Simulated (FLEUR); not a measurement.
**Magnetic state of Re/1 ML Fe on Re(0001), fcc site, 2 substrate layers from several starts**

Does Re/1 ML Fe on Re(0001), fcc site, 2 substrate layers prefer parallel or opposed moments?

Main program and level: FLEUR MaX-R8.1; LDA (VWN); all-electron FLAPW film, Dirac cores, scalar-relativistic bands.

Most raw output is cut from this account.

**1. Set-up**

The cell holds 4 atoms: 3 Re and 1 Fe. Its edges and angles: a = 2.761 Å, b = 2.761 Å, c = 20.439 Å, α = 90.0°, β = 90.0°, γ = 120.0°. Pseudomorphic film on a typed substrate lattice, hard-sphere layer spacings, unrelaxed. Vacuum lies along c.

Structure file:

```cif
data_structure
_symmetry_space_group_name_H-M 'P 1'
_symmetry_Int_Tables_number 1
_cell_length_a 2.7608
_cell_length_b 2.7608
_cell_length_c 20.4391
_cell_angle_alpha 90.000
_cell_angle_beta 90.000
_cell_angle_gamma 120.000
_cell_volume 134.92
loop_
_atom_site_label
_atom_site_type_symbol
_atom_site_fract_x
_atom_site_fract_y
_atom_site_fract_z
_atom_site_occupancy
Re1 Re 0.00000 0.00000 0.34248 1
Re2 Re 0.66667 0.33333 0.45154 1
Fe3 Fe 0.33333 0.66667 0.55453 1
Re4 Re 0.00000 0.00000 0.65752 1
```

The settings of this session are cheaper than careful work needs (see the inputs), so it shows what such settings give, not the properties of the crystal.

**2. Run 1 (ferro +)**

The parallel start is the test of whether parallel moments hold.

inpgen writes inp.xml from crystal.txt; cutoffs, mixing, functional, smearing and local orbitals are then set in the file. The k list default-1 (kpts.xml, not shown) is a Γ-centred 6×6×1 mesh; where the ranks do not divide the number of points, some are split in two of half the weight.

The input, inp.xml:

```
<?xml version="1.0" encoding="UTF-8" standalone="no"?>
<fleurInput fleurInputVersion="0.39">
   <comment>
      FeRe3
   </comment>
   <calculationSetup>
      <cutoffs Kmax="3.6" Gmax="10.8" GmaxXC="10.8" numbands="0"/>
      <scfLoop itmax="120" minDistance="0.00002" maxIterBroyd="15" imix="Anderson" alpha="0.03" precondParam="0.0" spinf="2.0" sdNocoIR="T"/>
      <coreElectrons ctail="T" frcor="F" kcrel="0" coretail_lmax="0"/>
      <xcFunctional name="vwn" relativisticCorrections="F"/>
      <magnetism jspins="2"/>
      <soc l_soc="F" theta="0.0" phi="0.0" spav="F"/>
      <expertModes spex="0" secvar="F"/>
      <geometryOptimization l_f="F" forcealpha="1.0" forcemix="BFGS" epsdisp="0.00001" epsforce="0.00001"/>
      <ldaU l_linMix="F" mixParam="0.05" spinf="1.0"/>
   </calculationSetup>
   <cell>
      <bzIntegration valenceElectrons="61.0" mode="gauss" fermiSmearingEnergy="0.00183747">
         <kPointListSelection listName="default-1"/>
         <xi:include xmlns:xi="http://www.w3.org/2001/XInclude" href="kpts.xml"> </xi:include>
      </bzIntegration>
      <xi:include xmlns:xi="http://www.w3.org/2001/XInclude" href="sym.xml"> </xi:include>
      <filmLattice scale="1.0" dVac="17.71" dTilda="20.21">
         <bravaisMatrixFilm>
            <row-1>    5.2171559559627658    -0.0000000165162063</row-1>
            <row-2>   -2.6085779636761557     4.5181896016222423</row-2>
         </bravaisMatrixFilm>
         <vacuumEnergyParameters vacuum="1" spinUp="-.25" spinDown="-.25"/>
         <vacuumEnergyParameters vacuum="2" spinUp="-.25" spinDown="-.25"/>
      </filmLattice>
   </cell>
   <atomSpecies>
      <species name="Rhenium (Re)" element="Re" atomicNumber="75">
         <mtSphere radius="2.37" gridPoints="783" logIncrement="0.017"/>
         <atomicCutoffs lmax="8" lnonsphr="6"/>
         <electronConfig flipSpins="F">
            <coreConfig>(1s1/2) (2s1/2) (2p1/2) (2p3/2) (3s1/2) (3p1/2) (3p3/2) (4s1/2) (3d3/2) (3d5/2) (4p1/2) (4p3/2) (4d3/2) (4d5/2) (4f5/2) (4f7/2)</coreConfig>
            <valenceConfig>(5s1/2) (5p1/2) (5p3/2) (6s1/2) (5d3/2) (5d5/2)</valenceConfig>
            <stateOccupation state="(5d3/2)" spinUp="1.000000" spinDown="1.000000"/>
            <stateOccupation state="(5d5/2)" spinUp="1.500000" spinDown="1.500000"/>
         </electronConfig>
         <energyParameters s="6" p="6" d="5" f="5"/>
         <lo type="SCLO" l="0" n="5" eDeriv="0"/>
         <lo type="SCLO" l="1" n="5" eDeriv="0"/>
      </species>
      <species name="Iron (Fe) 2.800" element="Fe" atomicNumber="26">
         <mtSphere radius="2.37" gridPoints="783" logIncrement="0.016"/>
         <atomicCutoffs lmax="8" lnonsphr="6"/>
         <electronConfig flipSpins="F">
            <coreConfig>(1s1/2) (2s1/2) (2p1/2) (2p3/2)</coreConfig>
            <valenceConfig>(3s1/2) (3p1/2) (3p3/2) (4s1/2) (3d3/2) (3d5/2)</valenceConfig>
            <stateOccupation state="(3d3/2)" spinUp="1.4" spinDown="1.0"/>
            <stateOccupation state="(3d5/2)" spinUp="3.0" spinDown="0.6"/>
         </electronConfig>
         <energyParameters s="4" p="4" d="3" f="4"/>
         <lo type="SCLO" l="0" n="3" eDeriv="0"/>
         <lo type="SCLO" l="1" n="3" eDeriv="0"/>
      </species>
   </atomSpecies>
   <atomGroups>
      <atomGroup species="Rhenium (Re)">
         <filmPos label="                   1">.0000000000 .0000000000 -6.0840633897</filmPos>
         <force calculate="T" relaxXYZ="TTT"/>
      </atomGroup>
      <atomGroup species="Rhenium (Re)">
         <filmPos label="                   2">-1.000/3.000 1.000/3.000 -1.8716956545</filmPos>
         <force calculate="T" relaxXYZ="TTT"/>
      </atomGroup>
      <atomGroup species="Iron (Fe) 2.800">
         <filmPos label="                   3">1.000/3.000 -1.000/3.000 2.1061838676</filmPos>
         <force calculate="T" relaxXYZ="TTT"/>
      </atomGroup>
      <atomGroup species="Rhenium (Re)">
         <filmPos label="                   4">.0000000000 .0000000000 6.0840633897</filmPos>
         <force calculate="T" relaxXYZ="TTT"/>
      </atomGroup>
   </atomGroups>
   <output dos="F" band="F" slice="F">
      <bandDOS minEnergy="-.5*Htr" maxEnergy="0.5*Htr" sigma="0.015" storeEVData="T"/>
      <plotting iplot="0" polar="F">
         <plot TwoD="T" vec1="  1.0  0.0  0.0" vec2="  0.0  1.0  0.0" vec3="  0.0  0.0  1.0" zero="  0.0  0.0 -0.5" file="plot"/>
      </plotting>
      <moessbauerParams electricFieldGradient="F" isomerShift="F" coreHyperfine="F" valenceHyperfine="F"/>
   </output>
</fleurInput>
```

The input, crystal.txt:

```
FeRe3
&input film=T cartesian=F /
2.76080003766  -0.00000000874  0.00000000000
-1.38040001126  2.39092297175  0.00000000000
0.00000000000  0.00000000000  1.00000000000
1.8897261246
1.0 1.0 1.0

4
75 0.00000000000  0.00000000000  -6.08406338973
75 0.66666666667  0.33333333333  -1.87169565451
26 0.33333333333  0.66666666667  2.10618386761 : 2.800
75 0.00000000000  0.00000000000  6.08406338973

&kpt div1=6 div2=6 div3=1 gamma=T /
```

Run with:

```bash
OMP_NUM_THREADS=1 inpgen -f crystal.txt > inpgen.log  # inp.xml is then edited as shown
OMP_NUM_THREADS=4 fleur_MPI > fleur.log
```

The job ended after 70 s (1 MPI rank of Intel Xeon 6975P-C (Granite Rapids), shared host; peak memory 0.17 GiB).

Spin moment in the muffin-tin sphere by atom:

| atom | spin moment in the muffin-tin sphere (μB) |
| --- | --- |
| Re1 | 0.12 |
| Re2 | 0.06 |
| Fe3 | 1.54 |
| Re4 | -0.20 |

Read from the output:

```yaml
free_energy: -1398551.0622 eV
program_s_band_gap_on_this_mesh_in_a_metal_only_a_level_spacing: 0 eV
magnetization: 1.496 μB
final_state: ferromagnetic, with opposed induced moments
```

After 54 cycles the largest moment stands at 1.54 μB.

**3. Order 2, typed as antiferro q=(0,1/2,0) +-**

Another pattern of signs weighs the neighbour shells otherwise.

This order needs a doubled cell of 8 atoms. The mesh is halved along the doubled vector, so that both cells sample the same points. The k list default-1 (kpts.xml, not shown) is a Γ-centred 6×3×1 mesh.

inp.xml: that of step 2 with these lines changed.

```diff
@@ -17,3 +17,3 @@
    <cell>
-      <bzIntegration valenceElectrons="61.0" mode="gauss" fermiSmearingEnergy="0.00183747">
+      <bzIntegration valenceElectrons="122.0" mode="gauss" fermiSmearingEnergy="0.00183747">
          <kPointListSelection listName="default-1"/>
@@ -24,4 +24,4 @@
          <bravaisMatrixFilm>
-            <row-1>    5.2171559559627658    -0.0000000165162063</row-1>
-            <row-2>   -2.6085779636761557     4.5181896016222423</row-2>
+            <row-1>    5.2171558847956803     0.0000000000000000</row-1>
+            <row-2>   -5.2171558847956803     9.0363793100140111</row-2>
          </bravaisMatrixFilm>
@@ -58,2 +58,15 @@
       </species>
+      <species name="Iron (Fe) -2.800" element="Fe" atomicNumber="26">
+         <mtSphere radius="2.37" gridPoints="783" logIncrement="0.016"/>
+         <atomicCutoffs lmax="8" lnonsphr="6"/>
+         <electronConfig flipSpins="F">
+            <coreConfig>(1s1/2) (2s1/2) (2p1/2) (2p3/2)</coreConfig>
+            <valenceConfig>(3s1/2) (3p1/2) (3p3/2) (4s1/2) (3d3/2) (3d5/2)</valenceConfig>
+            <stateOccupation state="(3d3/2)" spinUp="1.0" spinDown="1.4"/>
+            <stateOccupation state="(3d5/2)" spinUp="0.6" spinDown="3.0"/>
+         </electronConfig>
+         <energyParameters s="4" p="4" d="3" f="4"/>
+         <lo type="SCLO" l="0" n="3" eDeriv="0"/>
+         <lo type="SCLO" l="1" n="3" eDeriv="0"/>
+      </species>
    </atomSpecies>
@@ -65,3 +78,11 @@
       <atomGroup species="Rhenium (Re)">
-         <filmPos label="                   2">-1.000/3.000 1.000/3.000 -1.8716956545</filmPos>
+         <filmPos label="                   2">.0000000000 1.000/2.000 -6.0840633897</filmPos>
+         <force calculate="T" relaxXYZ="TTT"/>
+      </atomGroup>
+      <atomGroup species="Rhenium (Re)">
+         <filmPos label="                   3">-1.000/3.000 1.000/6.000 -1.8716956545</filmPos>
+         <force calculate="T" relaxXYZ="TTT"/>
+      </atomGroup>
+      <atomGroup species="Rhenium (Re)">
+         <filmPos label="                   4">-1.000/3.000 -1.000/3.000 -1.8716956545</filmPos>
          <force calculate="T" relaxXYZ="TTT"/>
@@ -69,3 +90,7 @@
       <atomGroup species="Iron (Fe) 2.800">
-         <filmPos label="                   3">1.000/3.000 -1.000/3.000 2.1061838676</filmPos>
+         <filmPos label="                   5">1.000/3.000 1.000/3.000 2.1061838676</filmPos>
+         <force calculate="T" relaxXYZ="TTT"/>
+      </atomGroup>
+      <atomGroup species="Iron (Fe) -2.800">
+         <filmPos label="                   6">1.000/3.000 -1.000/6.000 2.1061838676</filmPos>
          <force calculate="T" relaxXYZ="TTT"/>
@@ -73,3 +98,7 @@
       <atomGroup species="Rhenium (Re)">
-         <filmPos label="                   4">.0000000000 .0000000000 6.0840633897</filmPos>
+         <filmPos label="                   7">.0000000000 .0000000000 6.0840633897</filmPos>
+         <force calculate="T" relaxXYZ="TTT"/>
+      </atomGroup>
+      <atomGroup species="Rhenium (Re)">
+         <filmPos label="                   8">.0000000000 1.000/2.000 6.0840633897</filmPos>
          <force calculate="T" relaxXYZ="TTT"/>
```

The input, crystal.txt:

```
FeRe3
&input film=T cartesian=F /
2.76080000000  0.00000000000  0.00000000000
-2.76080000000  4.78184600000  0.00000000000
0.00000000000  0.00000000000  1.00000000000
1.8897261246
1.0 1.0 1.0

8
75 0.00000000000  0.00000000000  -6.08406338973
75 0.00000000000  0.50000000000  -6.08406338973
75 0.66666650000  0.16666650000  -1.87169565451
75 0.66666650000  0.66666650000  -1.87169565451
26 0.33333350000  0.33333350000  2.10618386761 : 2.800
26 0.33333350000  0.83333350000  2.10618386761 : -2.800
75 0.00000000000  0.00000000000  6.08406338973
75 0.00000000000  0.50000000000  6.08406338973

&kpt div1=6 div2=3 div3=1 gamma=T /
```

Run with:

```bash
OMP_NUM_THREADS=1 inpgen -f crystal.txt > inpgen.log  # inp.xml is then edited as shown
OMP_NUM_THREADS=1 mpirun -n 4 fleur_MPI > fleur.log
```

It took 5 min on 4 MPI ranks; peak memory 1.6 GiB.

Spin moment in the muffin-tin sphere by atom:

```
atom  spin moment in the muffin-tin sphere (μB)
 Re1                                       0.04
 Re2                                      -0.04
 Re3                                      -0.03
 Re4                                       0.03
 Fe5                                       1.82
 Fe6                                      -1.82
 Re7                                      -0.02
 Re8                                       0.02
```

This step gave:

```yaml
free_energy: -2797102.1477 eV
program_s_band_gap_on_this_mesh_in_a_metal_only_a_level_spacing: 0 eV
magnetization: 0 μB
final_state: antiferromagnetic
```

It lies 11.6 meV a seeded atom under the first start, and its largest moment is 1.82 μB against 1.54 μB.

**4. Start 3: no spin polarisation**

A spinless run gives the zero against which the gain from the moments is read.

The k list default-1 (kpts.xml, not shown) is a Γ-centred 6×6×1 mesh.

The input, inp.xml:

```
<?xml version="1.0" encoding="UTF-8" standalone="no"?>
<fleurInput fleurInputVersion="0.39">
   <comment>
      FeRe3
   </comment>
   <calculationSetup>
      <cutoffs Kmax="3.6" Gmax="10.8" GmaxXC="10.8" numbands="0"/>
      <scfLoop itmax="120" minDistance="0.00002" maxIterBroyd="15" imix="Anderson" alpha="0.03" precondParam="0.0" spinf="2.0" sdNocoIR="T"/>
      <coreElectrons ctail="T" frcor="F" kcrel="0" coretail_lmax="0"/>
      <xcFunctional name="vwn" relativisticCorrections="F"/>
      <magnetism jspins="1"/>
      <soc l_soc="F" theta="0.0" phi="0.0" spav="F"/>
      <expertModes spex="0" secvar="F"/>
      <geometryOptimization l_f="F" forcealpha="1.0" forcemix="BFGS" epsdisp="0.00001" epsforce="0.00001"/>
      <ldaU l_linMix="F" mixParam="0.05" spinf="1.0"/>
   </calculationSetup>
   <cell>
      <bzIntegration valenceElectrons="61.0" mode="gauss" fermiSmearingEnergy="0.00183747">
         <kPointListSelection listName="default-1"/>
         <xi:include xmlns:xi="http://www.w3.org/2001/XInclude" href="kpts.xml"> </xi:include>
      </bzIntegration>
      <xi:include xmlns:xi="http://www.w3.org/2001/XInclude" href="sym.xml"> </xi:include>
      <filmLattice scale="1.0" dVac="17.71" dTilda="20.21">
         <bravaisMatrixFilm>
            <row-1>    5.2171559559627658    -0.0000000165162063</row-1>
            <row-2>   -2.6085779636761557     4.5181896016222423</row-2>
         </bravaisMatrixFilm>
         <vacuumEnergyParameters vacuum="1" spinUp="-.25" spinDown="-.25"/>
         <vacuumEnergyParameters vacuum="2" spinUp="-.25" spinDown="-.25"/>
      </filmLattice>
   </cell>
   <atomSpecies>
      <species name="Rhenium (Re)" element="Re" atomicNumber="75">
         <mtSphere radius="2.37" gridPoints="783" logIncrement="0.017"/>
         <atomicCutoffs lmax="8" lnonsphr="6"/>
         <electronConfig flipSpins="F">
            <coreConfig>(1s1/2) (2s1/2) (2p1/2) (2p3/2) (3s1/2) (3p1/2) (3p3/2) (4s1/2) (3d3/2) (3d5/2) (4p1/2) (4p3/2) (4d3/2) (4d5/2) (4f5/2) (4f7/2)</coreConfig>
            <valenceConfig>(5s1/2) (5p1/2) (5p3/2) (6s1/2) (5d3/2) (5d5/2)</valenceConfig>
            <stateOccupation state="(5d3/2)" spinUp="1.000000" spinDown="1.000000"/>
            <stateOccupation state="(5d5/2)" spinUp="1.500000" spinDown="1.500000"/>
         </electronConfig>
         <energyParameters s="6" p="6" d="5" f="5"/>
         <lo type="SCLO" l="0" n="5" eDeriv="0"/>
         <lo type="SCLO" l="1" n="5" eDeriv="0"/>
      </species>
      <species name="Iron (Fe)" element="Fe" atomicNumber="26">
         <mtSphere radius="2.37" gridPoints="783" logIncrement="0.016"/>
         <atomicCutoffs lmax="8" lnonsphr="6"/>
         <electronConfig flipSpins="F">
            <coreConfig>(1s1/2) (2s1/2) (2p1/2) (2p3/2)</coreConfig>
            <valenceConfig>(3s1/2) (3p1/2) (3p3/2) (4s1/2) (3d3/2) (3d5/2)</valenceConfig>
            <stateOccupation state="(3d3/2)" spinUp="1.200000" spinDown="1.200000"/>
            <stateOccupation state="(3d5/2)" spinUp="1.800000" spinDown="1.800000"/>
         </electronConfig>
         <energyParameters s="4" p="4" d="3" f="4"/>
         <lo type="SCLO" l="0" n="3" eDeriv="0"/>
         <lo type="SCLO" l="1" n="3" eDeriv="0"/>
      </species>
   </atomSpecies>
   <atomGroups>
      <atomGroup species="Rhenium (Re)">
         <filmPos label="                   1">.0000000000 .0000000000 -6.0840633897</filmPos>
         <force calculate="T" relaxXYZ="TTT"/>
      </atomGroup>
      <atomGroup species="Rhenium (Re)">
         <filmPos label="                   2">-1.000/3.000 1.000/3.000 -1.8716956545</filmPos>
         <force calculate="T" relaxXYZ="TTT"/>
      </atomGroup>
      <atomGroup species="Iron (Fe)">
         <filmPos label="                   3">1.000/3.000 -1.000/3.000 2.1061838676</filmPos>
         <force calculate="T" relaxXYZ="TTT"/>
      </atomGroup>
      <atomGroup species="Rhenium (Re)">
         <filmPos label="                   4">.0000000000 .0000000000 6.0840633897</filmPos>
         <force calculate="T" relaxXYZ="TTT"/>
      </atomGroup>
   </atomGroups>
   <output dos="F" band="F" slice="F">
      <bandDOS minEnergy="-.5*Htr" maxEnergy="0.5*Htr" sigma="0.015" storeEVData="T"/>
      <plotting iplot="0" polar="F">
         <plot TwoD="T" vec1="  1.0  0.0  0.0" vec2="  0.0  1.0  0.0" vec3="  0.0  0.0  1.0" zero="  0.0  0.0 -0.5" file="plot"/>
      </plotting>
      <moessbauerParams electricFieldGradient="F" isomerShift="F" coreHyperfine="F" valenceHyperfine="F"/>
   </output>
</fleurInput>
```

The input, crystal.txt:

```
FeRe3
&input film=T cartesian=F /
2.76080003766  -0.00000000874  0.00000000000
-1.38040001126  2.39092297175  0.00000000000
0.00000000000  0.00000000000  1.00000000000
1.8897261246
1.0 1.0 1.0

4
75 0.00000000000  0.00000000000  -6.08406338973
75 0.66666666667  0.33333333333  -1.87169565451
26 0.33333333333  0.66666666667  2.10618386761
75 0.00000000000  0.00000000000  6.08406338973

&kpt div1=6 div2=6 div3=1 gamma=T /
```

Run with:

```bash
OMP_NUM_THREADS=1 inpgen -f crystal.txt > inpgen.log  # inp.xml is then edited as shown
OMP_NUM_THREADS=4 fleur_MPI > fleur.log
```

Run time: 26 s. Hardware: 1 MPI rank; peak memory 0.1 GiB.

Read from the output:

```
free energy                                                       : -1398550.9725 eV
program's band gap on this mesh (in a metal only a level spacing) : 0 eV
final state                                                       : non-magnetic (no spin polarisation)
```

It lies 89.7 meV a seeded atom over the first start.

**5. An attempt with other settings**

A slip in the input shows what the program catches and what it lets pass.

inp.xml: that of step 2 with these lines changed.

```diff
@@ -7,3 +7,3 @@
       <cutoffs Kmax="3.6" Gmax="10.8" GmaxXC="10.8" numbands="0"/>
-      <scfLoop itmax="120" minDistance="0.00002" maxIterBroyd="15" imix="Anderson" alpha="0.03" precondParam="0.0" spinf="2.0" sdNocoIR="T"/>
+      <scfLoop itmax="60" minDistance="0.00002" maxIterBroyd="15" imix="Anderson" alpha="0.03" precondParam="0.0" spinf="2.0" sdNocoIR="T"/>
       <coreElectrons ctail="T" frcor="F" kcrel="0" coretail_lmax="0"/>
@@ -33,3 +33,3 @@
       <species name="Rhenium (Re)" element="Re" atomicNumber="75">
-         <mtSphere radius="2.37" gridPoints="783" logIncrement="0.017"/>
+         <mtSphere radius="1.00" gridPoints="783" logIncrement="0.017"/>
          <atomicCutoffs lmax="8" lnonsphr="6"/>
@@ -46,3 +46,3 @@
       <species name="Iron (Fe) 2.800" element="Fe" atomicNumber="26">
-         <mtSphere radius="2.37" gridPoints="783" logIncrement="0.016"/>
+         <mtSphere radius="1.00" gridPoints="783" logIncrement="0.016"/>
          <atomicCutoffs lmax="8" lnonsphr="6"/>
```

crystal.txt is that of step 2.

Elapsed: 4.3 s, on 1 MPI rank; peak memory 0.14 GiB.

The run ended with an error.

The program's message: “Too low eigenvalue detected”

The fault in the input: spheres far too small.

Small spheres leave the sharp parts of the states to plane waves, which this Kmax can't hold, and cores leak out.

**6. The states side by side**

Free energies are divided by the number of seeded atoms, so that cells of unlike size compare. Wavevectors q in the names are fractions of the primitive cell's reciprocal vectors.

Orders:

| start | final state | typed order kept | energy over the lowest (meV a seeded atom) | largest sphere moment (μB) | net moment (μB a primitive cell) | mesh matched | CPU time (s) |
| --- | --- | --- | --- | --- | --- | --- | --- |
| ferro + | ferromagnetic, with opposed induced moments | yes | 11.63 | 1.542 | 1.495 | yes | 93.76 |
| antiferro q=(0,1/2,0) +- | antiferromagnetic | yes | 0 | 1.816 | 0 | yes | 1195 |
| no spin polarisation | non-magnetic | - | 101.4 | 0 | 0 | yes | 35.25 |

(Part 1 of 2 ends here.)

[Logs and program files are shortened in this print: banners, set-up blocks, solver, clock and traceback lines can be left out without a mark of their own.]

[Logs are printed without paths, hosts, clocks, repeated set-up lines and the standing remarks that a program may print on its own settings, such as how far it seeks lower states.]

[Hosts, paths, dates, database ids (printed as entryN), source tags and the programs' standing remarks are cut or masked in the printed files.]

[Where a cell is said to come from a database of computed structures, the database is the Materials Project.]
